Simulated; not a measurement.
# Phonon-limited resistivity of Eu (Im-3m), part 2 of 3

The plan: relax Eu (Im-3m), check its phonons, and, if the lattice is stable, compute its Eliashberg function and ρ(T).

DFT PBE, scalar-relativistic, plane waves, PAW; PAW set soft_1.

So far, resistivity at 300 K (μΩ cm): step 4 (electron–phonon run: q 2×2×2, k 8×8×8, scattering 12×12×12) 39.7. Also log mean phonon energy ħω_log, spin up (meV): step 4 4.48. The relaxed cell has a = 4.380 Å (conventional setting).

**5. Resistivity: q 3×3×3, k 9×9×9, scattering 16×16×16**

The next rung changes the q mesh, which sets the reach of the force constants and couplings; the k mesh of the density and its response; the scattering mesh, which samples the Fermi surface.

input.yaml

```yaml
crystal:
  lattice:
    - [-2.1899584897, 2.1899584897, 2.1899584897]
    - [2.1899584897, -2.1899584897, 2.1899584897]
    - [2.1899584897, 2.1899584897, -2.1899584897]
  atoms:
    - { symbol: Eu, position: [0.0, 0.0, 0.0], spin: 7.73 }
kpoints:
  mp_grid: { grid: [9, 9, 9] }
hamiltonian:
  xc: pbe
  pseudopotentials: { kind: paw, paw: { folder: soft_1 } }
scf:
  occupations: { method: gaussian, width: 0.15 }
output:
  eigenvalues: true
  populations: true
magnetization:
  spin_polarized: true
phonons:
  method: dfpt
  qmesh: [3, 3, 3]
  temperatures: { t_max: 1000, t_step: 50 }
  qpath:
    path:
      - [[0.0, 0.0, 0.0], [0.5, -0.5, 0.5], [0.0, 0.0, 0.5], [0.0, 0.0, 0.0], [0.25, 0.25, 0.25], [0.5, -0.5, 0.5]]
      - [[0.25, 0.25, 0.25], [0.0, 0.0, 0.5]]
    npoints: 6
  electrical_resistivity:
    mesh: [16, 16, 16]
    temperatures: [20.0, 50.0, 80.0, 100.0, 150.0, 200.0, 273.0, 300.0, 400.0, 500.0, 600.0, 800.0]
```

Command:

```bash
$ dft run input.yaml --threads 16 --pin off --max-ram 92160MiB --backend cuda --events-out ev --progress --plain --runs-dir out --max-vram 78GiB
```

Numbers of over 12 decimals in the logs are rounded to 6 here.

The log of the run:

```text
[...]
Crystal: 1 atoms, lattice volume = 42.011 Å³
Basis set: ecut = 420 eV, 791 PW (Γ), exchange–correlation on 54×54×54 points (8 copies of the dense FFT grid, shifted against one another)
Bands: 17, of which v1, the nominal top of the filled ones, is band 9 counted from 1 (8 counted from 0)
Symmetry: 48 space group operations
[...]
k-points: 35 of 729
[...]
Starting moments: Σ|m| = 7.73 μB on 1 of 1 site
[...]
SCF 1 converged in 10 iterations: F = -8766.913162 eV  dr2 = 2.88e-8
[...]
SCF iter   2: F=—  HF=-8766.913162 eV  |F-HF|=—  |Δ(HF+E_count)|=   1.95e-7  Δρ=2.53e-6 (↑2.53e-6 ↓2.19e-6)  dr2=1.52e-9  dr2_m=1.75e-9  M=7.252 μB ∫|m|=7.252 μB  β_m=0.65  ethr=8.81e-12  ⟨swp⟩=2.8  Hψ=1953  notcnv=0
[...]
SCF iter   7: F=-8766.913162 eV  HF=-8766.913162 eV  |F-HF|=0.00e0  |Δ(HF+E_count)|=  1.82e-12  Δρ=7.29e-8 (↑7.29e-8 ↓6.70e-9)  dr2=2.20e-12  dr2_m=5.08e-13  M=7.252 μB ∫|m|=7.252 μB  ethr=1.00e-12  ⟨swp⟩=4.1  Hψ=4450  notcnv=0
SCF 2 converged in 7 iterations: F = -8766.913162 eV  dr2 = 2.20e-12
[...]
SCF 3 converged in 7 iterations: F = -8766.913162 eV  dr2 = 2.19e-12
[...]
SCF converged after 7 iterations
[...]
50.00      5.7067e0              no      5.7067e0      5.7067e0      5.7067e0        8.5267e0          5.7094e0
     80.00      1.0173e1              no      1.0173e1      1.0173e1      1.0173e1        1.4641e1          1.0084e1
    100.00      1.3028e1              no      1.3028e1      1.3028e1      1.3028e1        1.8636e1          1.2893e1
    150.00      1.9972e1              no      1.9972e1      1.9972e1      1.9972e1        2.8623e1          1.9740e1
    200.00      2.6753e1              no      2.6753e1      2.6753e1      2.6753e1        3.8918e1          2.6439e1
    273.00      3.6437e1              no      3.6437e1      3.6437e1      3.6437e1        5.4833e1          3.6017e1
    300.00      3.9953e1              no      3.9953e1      3.9953e1      3.9953e1        6.0947e1          3.9497e1
    400.00      5.2621e1              no      5.2621e1      5.2621e1      5.2621e1        8.4046e1          5.2044e1
    500.00      6.4640e1              no      6.4640e1      6.4640e1      6.4640e1        1.0701e2          6.3968e1
    600.00      7.6091e1              no      7.6091e1      7.6091e1      7.6091e1        1.2944e2          7.5325e1
    800.00      9.8051e1              no      9.8051e1      9.8051e1      9.8051e1        1.7295e2          9.7110e1
[...]
vibrations of 27 cells: unjudged by the run; compare a larger repeat
[...]
--- Löwdin populations: 1 site ---
  site symbol       q [e]    m [muB]
     0     Eu     16.9758     7.2430
  spilling = 0.001421 (of n_electrons = 17.000000)
```

Run time: 1.7 min. Hardware: 1 × NVIDIA GB200 with 16 threads of Arm Neoverse V2, shared host; peak memory 7.7 GiB.

Numbers from this step:

```yaml
magnetization: 7.252 μB
absolute_magnetization: 7.252 μB
site_moments: 7.006 μB
zero_point_energy: 0.01041 eV/cell
highest_frequency_solved_or_plainly_interpolated: 83.2 cm⁻¹
debye_temperature_second_moment: 110 K
resistivity_at_300_k: 39.95 μΩ cm
resistivity_times_mean_free_path: 20.34, 20.34, 20.34 × 10⁻¹⁶ Ω m² (xx, yy, zz)
coupling_lambda_by_branch: 0.606, 0.0459, 0.0357 (branches by rank of frequency)
coupling_constant_lambda_spin_up: 0.2294
coupling_constant_lambda_spin_down: 0.9602
log_mean_phonon_energy_omega_log_spin_up: 2.807 meV
log_mean_phonon_energy_omega_log_spin_down: 1.532 meV
density_of_states_at_the_fermi_level_spin_up: 0.4585 states/eV a spin and cell
density_of_states_at_the_fermi_level_spin_down: 0.7686 states/eV a spin and cell
transport_coupling_constant_lambda_tr_spin_up: 0.2416, 0.2416, 0.2416 (xx, yy, zz)
```

Some points of the scattering mesh along the symmetry lines, up to three branches each (those of largest λ), at most 39 rows; the frequencies are those of the scattering step, which can differ from the solved and plainly interpolated ones; single rows converge slowly. Mode couplings:

```csv
q1,q2,q3,branch,ħω (meV),λ_q,half width (meV)
0.0625,-0.0625,0.0625,1,1.63,0.694,0.00355
0.0625,-0.0625,0.0625,2,2.19,0.109,0.00101
0.0625,-0.0625,0.0625,3,2.19,0.109,0.00101
0.1875,-0.1875,0.1875,1,4.91,0.467,0.0217
0.1875,-0.1875,0.1875,2,6.06,0.0552,0.00391
0.1875,-0.1875,0.1875,3,6.06,0.0552,0.00391
0.3125,-0.3125,0.3125,1,7.9,0.143,0.0172
0.3125,-0.3125,0.3125,2,8.65,0.00773,0.00112
0.3125,-0.3125,0.3125,3,8.65,0.00773,0.00112
0.4375,-0.4375,0.4375,1,9.74,0.0128,0.00235
0.4375,-0.4375,0.4375,2,9.85,0.0103,0.00193
0.4375,-0.4375,0.4375,3,9.85,0.0103,0.00193
0.5,-0.5,0.5,1,9.99,0.0154,0.00297
0.5,-0.5,0.5,2,9.99,0.0154,0.00297
0.5,-0.5,0.5,3,9.99,0.0154,0.00297
0.375,-0.375,0.5,1,9.22,0.00778,0.00127
0.375,-0.375,0.5,2,9.71,0.00991,0.0018
0.375,-0.375,0.5,3,10,0.0105,0.00202
0.25,-0.25,0.5,1,7.13,0.0256,0.00251
0.25,-0.25,0.5,2,8.89,0.0117,0.00179
0.25,-0.25,0.5,3,10.08,0.0105,0.00205
0.125,-0.125,0.5,1,4.35,0.438,0.0159
0.125,-0.125,0.5,2,7.81,0.0325,0.00382
0.125,-0.125,0.5,3,10.24,0.0236,0.00477
0,0,0.5,1,2.51,0.341,0.00414
0,0,0.5,2,7.26,0.0159,0.00161
0,0,0.5,3,10.32,0.0173,0.00355
0,0,0.375,1,2.15,1.92,0.0171
0,0,0.375,2,6.81,0.0177,0.00158
0,0,0.375,3,9.48,0.0289,0.005
0,0,0.3125,1,1.75,1.83,0.0109
0,0,0.3125,2,6.23,0.0147,0.0011
0,0,0.3125,3,8.47,0.0387,0.00535
0,0,0.1875,1,0.82,3.93,0.00506
0,0,0.1875,2,4.31,0.0369,0.00133
0,0,0.1875,3,5.57,0.107,0.00637
0,0,0.0625,1,0.14,46.2,0.00186
0,0,0.0625,2,1.55,0.165,7.64e-4
0,0,0.0625,3,1.93,0.262,0.00188
```

By its own test the run is not converged in the mesh. λ = 0.687 and 40.0 μΩ cm at 300 K, against 0.464 and 39.7 in the run with q 2×2×2, k 8×8×8, scattering 12×12×12 (+48.0 % and +0.7 %). By the run's own test λ of one spin channel moves by 45 % between its two finest scattering meshes.

**6. Resistivity: q 4×4×4, k 12×12×12, scattering 16×16×16**

The next rung changes the q mesh, which sets the reach of the force constants and couplings; the k mesh of the density and its response.

Edit input.yaml of step 5 so:

```diff
@@ -8,3 +8,3 @@
 kpoints:
-  mp_grid: { grid: [9, 9, 9] }
+  mp_grid: { grid: [12, 12, 12] }
 hamiltonian:
@@ -21,3 +21,3 @@
   method: dfpt
-  qmesh: [3, 3, 3]
+  qmesh: [4, 4, 4]
   temperatures: { t_max: 1000, t_step: 50 }
```

The log of the run:

```text
[...]
Crystal: 1 atoms, lattice volume = 42.011 Å³
Basis set: ecut = 420 eV, 791 PW (Γ), exchange–correlation on 54×54×54 points (8 copies of the dense FFT grid, shifted against one another)
Bands: 17, of which v1, the nominal top of the filled ones, is band 9 counted from 1 (8 counted from 0)
Symmetry: 48 space group operations
[...]
k-points: 72 of 1728
[...]
Starting moments: Σ|m| = 7.73 μB on 1 of 1 site
[...]
SCF 1 converged in 10 iterations: F = -8766.912742 eV  dr2 = 2.89e-8
[...]
SCF iter   2: F=—  HF=-8766.912742 eV  |F-HF|=—  |Δ(HF+E_count)|=   1.04e-6  Δρ=3.95e-6 (↑3.95e-6 ↓3.04e-6)  dr2=3.31e-9  dr2_m=3.88e-9  M=7.279 μB ∫|m|=7.279 μB  β_m=0.65  ethr=9.84e-12  ⟨swp⟩=2.7  Hψ=4053  notcnv=0
[...]
SCF iter   6: F=-8766.912742 eV  HF=-8766.912742 eV  |F-HF|=9.09e-12  |Δ(HF+E_count)|=  1.27e-11  Δρ=1.34e-7 (↑1.34e-7 ↓2.03e-8)  dr2=8.96e-12  dr2_m=1.70e-12  M=7.279 μB ∫|m|=7.279 μB  ethr=1.00e-12  ⟨swp⟩=4.7  Hψ=10037  notcnv=0
SCF 2 converged in 6 iterations: F = -8766.912742 eV  dr2 = 8.96e-12
[...]
SCF 3 converged in 6 iterations: F = -8766.912742 eV  dr2 = 8.96e-12
[...]
SCF converged after 6 iterations
[...]
100.00      1.4690e1              no      1.4690e1      1.4690e1      1.4690e1        2.1368e1          1.4637e1
    150.00      2.2453e1              no      2.2453e1      2.2453e1      2.2453e1        3.2887e1          2.2344e1
    200.00      3.0020e1              no      3.0020e1      3.0020e1      3.0020e1        4.4861e1          2.9860e1
    273.00      4.0761e1              no      4.0761e1      4.0761e1      4.0761e1        6.3137e1          4.0535e1
    300.00      4.4635e1              no      4.4635e1      4.4635e1      4.4635e1        7.0020e1          4.4388e1
    400.00      5.8471e1              no      5.8471e1      5.8471e1      5.8471e1        9.5438e1          5.8170e1
    500.00      7.1441e1              no      7.1441e1      7.1441e1      7.1441e1        1.2012e2          7.1128e1
    600.00      8.3674e1              no      8.3674e1      8.3674e1      8.3674e1        1.4392e2          8.3354e1
    800.00      1.0694e2              no      1.0694e2      1.0694e2      1.0694e2        1.8987e2          1.0664e2
[...]
vibrations of 64 cells: unjudged by the run; compare a larger repeat
[...]
--- Löwdin populations: 1 site ---
  site symbol       q [e]    m [muB]
     0     Eu     16.9757     7.2696
  spilling = 0.001430 (of n_electrons = 17.000000)
```

Run time: 1.8 min. Hardware: 1 × NVIDIA GB200 with 16 threads; peak memory 7.7 GiB.

Numbers from this step:

```
magnetization                                     : 7.279 μB
absolute magnetization                            : 7.279 μB
site moments                                      : 7.019 μB
zero point energy                                 : 0.01029 eV/cell
highest frequency, solved or plainly interpolated : 84.7 cm⁻¹
Debye temperature (second moment)                 : 109 K
resistivity at 300 K                              : 44.64 μΩ cm
resistivity times mean free path                  : 20.02, 20.02, 20.02 × 10⁻¹⁶ Ω m² (xx, yy, zz)
coupling λ by branch                              : 0.756, 0.0497, 0.0399 (branches by rank of frequency)
coupling constant λ, spin up                      : 0.2725
coupling constant λ, spin down                    : 1.185
log mean phonon energy ħω_log, spin up            : 2.159 meV
log mean phonon energy ħω_log, spin down          : 1.124 meV
density of states at the Fermi level, spin up     : 0.4703 states/eV a spin and cell
density of states at the Fermi level, spin down   : 0.7946 states/eV a spin and cell
transport coupling constant λ_tr, spin up         : 0.2818, 0.2818, 0.2818 (xx, yy, zz)
```

One curve a spin channel. Table of Eliashberg function α²F by phonon energy:

```csv
phonon energy (meV),α²F up,α²F tr up,α²F down,α²F tr down
0.5,0.0133,0.00158,0.0933,0.0173
1.0,0.0150,0.0025,0.116,0.0327
1.5,0.0128,0.00418,0.0897,0.0440
2.0,0.0172,0.00830,0.138,0.0861
2.5,0.0449,0.0341,0.329,0.181
3.0,0.0596,0.0576,0.355,0.200
3.5,0.0764,0.0873,0.392,0.229
4.0,0.0969,0.128,0.400,0.272
4.5,0.162,0.250,0.341,0.351
5.0,0.0840,0.133,0.169,0.177
5.5,0.0584,0.0943,0.108,0.115
6.0,0.0462,0.0770,0.0765,0.0841
6.5,0.0394,0.0647,0.0668,0.0766
7.0,0.0379,0.0603,0.0729,0.0894
7.5,0.0473,0.0655,0.141,0.197
8.0,0.0400,0.0540,0.0780,0.100
8.5,0.0382,0.0467,0.0561,0.0693
9.0,0.0494,0.0589,0.0517,0.0668
9.5,0.123,0.167,0.0818,0.127
10.0,0.105,0.166,0.0421,0.0694
```

Resistivity, by row:

```csv
T (K),ρ_xx (μΩ cm),ρ_yy,ρ_zz,"ρ by Ziman's lowest order, mean","ρ by relaxation times, mean",within 2 % of the coarser mesh
20,1.299,1.299,1.299,2.647,1.432,no
50,6.521,6.521,6.521,9.858,6.556,no
80,11.5,11.5,11.5,16.8,11.47,no
100,14.69,14.69,14.69,21.37,14.64,no
150,22.45,22.45,22.45,32.89,22.34,no
200,30.02,30.02,30.02,44.86,29.86,no
273,40.76,40.76,40.76,63.14,40.53,no
300,44.64,44.64,44.64,70.02,44.39,no
400,58.47,58.47,58.47,95.44,58.17,no
500,71.44,71.44,71.44,120.1,71.13,no
600,83.67,83.67,83.67,143.9,83.35,no
800,106.9,106.9,106.9,189.9,106.6,no
```

By its own test the run is not converged in the mesh. λ = 0.846 and 44.6 μΩ cm at 300 K, against 0.687 and 40.0 in the run with q 3×3×3, k 9×9×9, scattering 16×16×16 (+23.1 % and +11.7 %). By the run's own test λ of one spin channel moves by 29 % between its two finest scattering meshes.

(Continued in part 3 of 3.)

[Logs are printed without paths, hosts, clocks, repeated set-up lines and the standing remarks that a program may print on its own settings, such as how far it seeks lower states.]

[Hosts, paths, dates, database ids (printed as entryN), source tags and the programs' standing remarks are cut or masked in the printed files.]
